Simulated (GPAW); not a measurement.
# 2H-MoSSe monolayer: work function by functional and basis, part 2 of 2

Aim: the work function of both faces of 2H-MoSSe monolayer, and its spread over functionals and bases. Where a layer proves gapped, the work function hangs on where the smearing puts the Fermi level, and the band edges take its place.

GPAW 26.7.0; GPAW, PAW setups; layer in a repeated cell with vacuum, relaxation of atoms and in-plane cell (the session's first sound run).

So far, upper work function (eV): step 3 (plane waves, PBE) 5.24; step 5 (self-consistent run: xc = "LDA") 5.47; step 6 (self-consistent run: xc = "revPBE") 5.14; step 7 (OptPBE vdW: xc = "optPBE-vdW", GPAW, PAW setups, GPAW) 5.49; step 8 (self-consistent run: xc = "vdW-DF2", GPAW, PAW setups, GPAW) 5.65.

### 9. Real-space grid: mode = "fd"

Level of this step: GPAW, PAW setups; slab in vacuum (GPAW).

A real-space grid is a second complete basis, so it checks the plane-wave result.

The input, run.py:

```python
import json
import numpy as np
from ase import Atoms
from gpaw import GPAW

slab = Atoms(
    ['Se', 'Mo', 'S'],
    positions=[
        [-0.00000, 1.87672, 9.00000],
        [-0.00000, 0.00000, 10.70435],
        [-0.00000, 1.87672, 12.23266]],
    cell=[[3.25058, -0.0, 0.0], [-1.62529, 2.81508, 0.0], [0.0, 0.0, 21.2327]],
    pbc=[True, True, False])

slab.calc = GPAW(mode='fd', h=0.18, xc='PBE', kpts={'size': (12, 12, 1), 'gamma': True},
                 occupations={'name': 'fermi-dirac', 'width': 0.05}, nbands='160%',
                 convergence={'density': 1e-05}, maxiter=200,
                 poissonsolver={'dipolelayer': 'xy'},
                 symmetry={'tolerance': 1e-3}, txt='slab.txt')
result = {}
energy = slab.get_potential_energy()
fermi = slab.calc.get_fermi_level()
v = slab.calc.get_electrostatic_potential().mean((0, 1)) - fermi
n = slab.calc.get_pseudo_density().mean((0, 1))
L = slab.cell[2, 2]
z = np.arange(len(v)) * L / len(v)
low, high = slab.positions[:, 2].min(), slab.positions[:, 2].max()
below, above = np.interp([low - 6.8, high + 6.8], z, v)
slopes = [np.interp(x, z, np.gradient(v, z)) for x in (low - 6.8, high + 6.8)]
eps = np.array([[slab.calc.get_eigenvalues(k, s) for k in range(len(slab.calc.get_ibz_k_points()))]
                for s in range(slab.calc.get_number_of_spins())]) - fermi
top, bottom = eps[eps < 0].max(), eps[eps > 0].min()
dipole = slab.get_dipole_moment()[2]
print(f'energy {energy:.4f} eV, Fermi level {fermi:.4f} eV, dipole {dipole:.5f} e A')
print(f'potential 6.8 A off the faces, from the Fermi level: lower {below:.4f} eV, upper {above:.4f} eV')
print(f'slope of the potential there: lower {slopes[0]:.5f}, upper {slopes[1]:.5f} eV/A')
print(f'nearest levels on the mesh: {top:.4f} and {bottom:.4f} eV')
print('magnetic moment', round(slab.get_magnetic_moment(), 3))
result.update(energy=energy, fermi=fermi, dipole=dipole, below=below, above=above, slopes=slopes, edges=[top, bottom],
              z=z.tolist(), v=v.tolist(), n=n.tolist(), positions=slab.positions.tolist(),
              forces=slab.get_forces(apply_constraint=False).tolist(), moments=slab.get_magnetic_moments().tolist())
json.dump(result, open('result.json', 'w'))
```

Launch:

```
OMP_NUM_THREADS=1 OPENBLAS_NUM_THREADS=1 python run.py
```

Log:

```text
energy -21.1358 eV, Fermi level -4.8615 eV, dipole -0.03817 e A
potential 6.8 A off the faces, from the Fermi level: lower 4.4839 eV, upper 5.2390 eV
slope of the potential there: lower 0.00000, upper 0.00000 eV/A
nearest levels on the mesh: -0.7946 and 0.7464 eV
magnetic moment 0.0
```

Elapsed: 76 s, on 1 thread of Arm Neoverse V2, shared host; peak memory 0.45 GiB.

This step gave:

| Quantity | Value |
| --- | --- |
| dipole along the normal | -0.03817 e·Å |
| levels nearest the Fermi level on the mesh | -0.7946, 0.7464 eV from the Fermi level |
| upper work function | 5.239 eV |
| lower work function | 4.484 eV |
| upper ionisation energy | 6.034 eV |

The highest filled level lies 0.795 eV under the Fermi level, so the ionisation energy from the upper face is 5.239 + 0.795 = 6.034 eV, against 6.034 eV in the base run.

### 10. Atomic orbitals: mode = "lcao"

Atom-centred orbitals end a few angstrom from the surface, which tests how much the density's tail matters.

Edit run.py of step 9 so:

```diff
@@ -14,4 +14,4 @@
 
-slab.calc = GPAW(mode='fd', h=0.18, xc='PBE', kpts={'size': (12, 12, 1), 'gamma': True},
-                 occupations={'name': 'fermi-dirac', 'width': 0.05}, nbands='160%',
+slab.calc = GPAW(mode='lcao', basis='dzp', h=0.18, xc='PBE', kpts={'size': (12, 12, 1), 'gamma': True},
+                 occupations={'name': 'fermi-dirac', 'width': 0.05}, nbands='120%',
                  convergence={'density': 1e-05}, maxiter=200,
```

Log:

```text
energy -20.0366 eV, Fermi level -4.8676 eV, dipole -0.04015 e A
potential 6.8 A off the faces, from the Fermi level: lower 4.4705 eV, upper 5.2647 eV
slope of the potential there: lower 0.00000, upper 0.00000 eV/A
nearest levels on the mesh: -0.7432 and 0.7322 eV
magnetic moment 0.0
```

Run time: 85 s. Hardware: 1 thread; peak memory 0.27 GiB.

This step gave:

* dipole along the normal: -0.04015 e·Å
* levels nearest the Fermi level on the mesh: -0.7432, 0.7322 eV from the Fermi level
* upper work function: 5.265 eV
* lower work function: 4.471 eV
* upper ionisation energy: 6.008 eV

Table of electrostatic potential energy of an electron (without an applied field's), less the Fermi level, planar mean by z:

| z (Å) | electrostatic potential energy of an electron (without an applied field's), less the Fermi level, planar mean (eV) |
| --- | --- |
| 0.0 | 4.87 |
| 0.5 | 4.47 |
| 1.0 | 4.47 |
| 1.5 | 4.47 |
| 2.0 | 4.47 |
| 2.5 | 4.47 |
| 3.0 | 4.47 |
| 3.5 | 4.47 |
| 4.0 | 4.47 |
| 4.5 | 4.47 |
| 5.0 | 4.47 |
| 5.5 | 4.47 |
| 6.0 | 4.47 |
| 6.5 | 4.46 |
| 7.0 | 4.37 |
| 7.5 | 3.91 |
| 8.0 | 1.70 |
| 8.5 | -7.21 |
| 9.0 | -21.8 |
| 9.5 | -9.16 |
| 10.0 | -7.06 |
| 10.5 | -19.4 |
| 11.0 | -17.1 |
| 11.5 | -6.66 |
| 12.0 | -14.3 |
| 12.5 | -11.9 |
| 13.0 | 0.935 |
| 13.5 | 4.39 |
| 14.0 | 5.11 |
| 14.5 | 5.24 |
| 15.0 | 5.26 |
| 15.5 | 5.26 |
| 16.0 | 5.26 |
| 16.5 | 5.26 |
| 17.0 | 5.26 |
| 17.5 | 5.26 |
| 18.0 | 5.26 |
| 18.5 | 5.26 |
| 19.0 | 5.26 |
| 19.5 | 5.26 |
| 20.0 | 5.26 |
| 20.5 | 5.26 |
| 21.0 | 5.26 |

The highest filled level lies 0.743 eV under the Fermi level, so the ionisation energy from the upper face is 5.265 + 0.743 = 6.008 eV, against 6.034 eV in the base run.

### 11. All levels side by side

Times are for 1 thread of Arm Neoverse V2, shared host. The runs compared:

| no. | run | upper ionisation energy (eV) | time | memory (GiB) |
| --- | --- | --- | --- | --- |
| 1 | pw | 6.034 | 21 s | 0.2 |
| 2 | RPBE | 5.948 | 21 s | 0.19 |
| 3 | LDA | 6.263 | 20 s | 0.19 |
| 4 | revPBE | 5.939 | 20 s | 0.19 |
| 5 | optPBE vdW | 6.287 | 27 s | 0.31 |
| 6 | vdW DF2 | 6.440 | 28 s | 0.31 |
| 7 | fd | 6.034 | 76 s | 0.45 |
| 8 | lcao | 6.008 | 85 s | 0.27 |

### 12. Side by side

Results and costs are gathered.

This step: comparison of work functions, dipole and cost (GPAW 26.7.0).

Ladder, by row:

| step | code | work function, upper (eV) | work function, lower (eV) | dipole (e Å) | wall time (s) | peak memory (GiB) | threads |
| --- | --- | --- | --- | --- | --- | --- | --- |
| pw | GPAW | 5.239 | 4.483 | -0.03815 | 20.55 | 0.2 | 1 |
| RPBE | GPAW | 5.151 | 4.379 | -0.03891 | 20.55 | 0.19 | 1 |
| LDA | GPAW | 5.472 | 4.754 | -0.03622 | 20.14 | 0.19 | 1 |
| revPBE | GPAW | 5.144 | 4.379 | -0.03862 | 20.5 | 0.19 | 1 |
| optPBE-vdW | GPAW | 5.494 | 4.724 | -0.03879 | 26.72 | 0.31 | 1 |
| vdW-DF2 | GPAW | 5.646 | 4.86 | -0.03965 | 28 | 0.31 | 1 |
| fd | GPAW | 5.239 | 4.484 | -0.03817 | 76.03 | 0.45 | 1 |
| lcao | GPAW | 5.265 | 4.471 | -0.04015 | 85.3 | 0.27 | 1 |

### 13. A changed run

One more run, with changed settings.

This step: GPAW, PAW setups; slab in vacuum (GPAW 26.7.0).

Edit run.py of step 10 so:

```diff
@@ -3,3 +3,4 @@
 from ase import Atoms
-from gpaw import GPAW
+from gpaw import GPAW, PW
+from gpaw.external import ConstantElectricField
 
@@ -14,6 +15,7 @@
 
-slab.calc = GPAW(mode='lcao', basis='dzp', h=0.18, xc='PBE', kpts={'size': (12, 12, 1), 'gamma': True},
-                 occupations={'name': 'fermi-dirac', 'width': 0.05}, nbands='120%',
-                 convergence={'density': 1e-05}, maxiter=200,
+slab.calc = GPAW(mode=PW(400), xc='PBE', kpts={'size': (12, 12, 1), 'gamma': True},
+                 occupations={'name': 'fermi-dirac', 'width': 0.05}, nbands='160%',
+                 convergence={'density': 1e-05}, maxiter=75,
                  poissonsolver={'dipolelayer': 'xy'},
+                 external=ConstantElectricField(1.5, [0, 0, 1]),
                  symmetry={'tolerance': 1e-3}, txt='slab.txt')
```

Log:

```text
energy -21.4585 eV, Fermi level -2.8855 eV, dipole 0.61659 e A
potential 6.8 A off the faces, from the Fermi level: lower 13.8268 eV, upper 2.1392 eV
slope of the potential there: lower -0.57038, upper 0.01222 eV/A
nearest levels on the mesh: -0.0346 and 0.0052 eV
magnetic moment 0.0
```

Run time: 1.9 min. Hardware: 1 thread; peak memory 0.34 GiB.

The run finished. A setting was moved off its sound value on purpose, so it serves as a test and not as the result.

The fault put into the input: a field far too strong (field = 1.5).

Side by side:

| quantity | this run | sound run | difference |
| --- | --- | --- | --- |
| dipole along the normal (e·Å) | 0.61659 | -0.038151 | 0.655 |

The dipole along the normal changes sign: 0.617 e·Å against -0.0382 e·Å.

### 14. What came out

```yaml
work_function_upper_and_lower_face_fermi_level_placed_in_the_gap_by_the_smearing: 5.239 and 4.483 eV
ionisation_energy_from_the_upper_face_highest_filled_level_on_the_mesh: 6.03 eV
electron_affinity_from_the_upper_face_lowest_empty_kohn_sham_level_on_the_mesh: 4.49 eV
dipole_along_the_normal: -0.0382 e Å
```

In words: With plane waves and PBE the ionisation energy from the upper face is 6.03 eV and the Kohn-Sham electron affinity 4.49 eV. The two faces differ by 0.76 eV, the step that the slab's dipole makes (e p/(ε0 A) gives 0.75 eV), so the dipole layer is needed. The levels nearest the Fermi level on the mesh lie 1.54 eV apart, so the slab is gapped there: the smearing puts the Fermi level inside the gap, and from either face the ionisation energy is the work function plus 0.80 eV. Both are Kohn-Sham levels on the mesh, and semilocal gaps are too small, so the affinity tends to come out too large and the ionisation energy too small. Work functions of a gapped slab move with the place of the Fermi level in the gap; over the runs without a planted fault the highest filled level on the mesh lies 5.94 (revPBE) to 6.44 eV (vdW-DF2) under the upper vacuum level. The relaxation of atoms and cell ran in a fully periodic cell without the dipole layer, so the atoms of this polar layer felt a small spurious field. The layer's cell and atoms come from the relaxation; spin-orbit coupling and temperature are left out.

[Logs are printed without paths, hosts, clocks, repeated set-up lines and the standing remarks that a program may print on its own settings, such as how far it seeks lower states.]

[Hosts, paths, dates, database ids (printed as entryN), source tags and the programs' standing remarks are cut or masked in the printed files.]
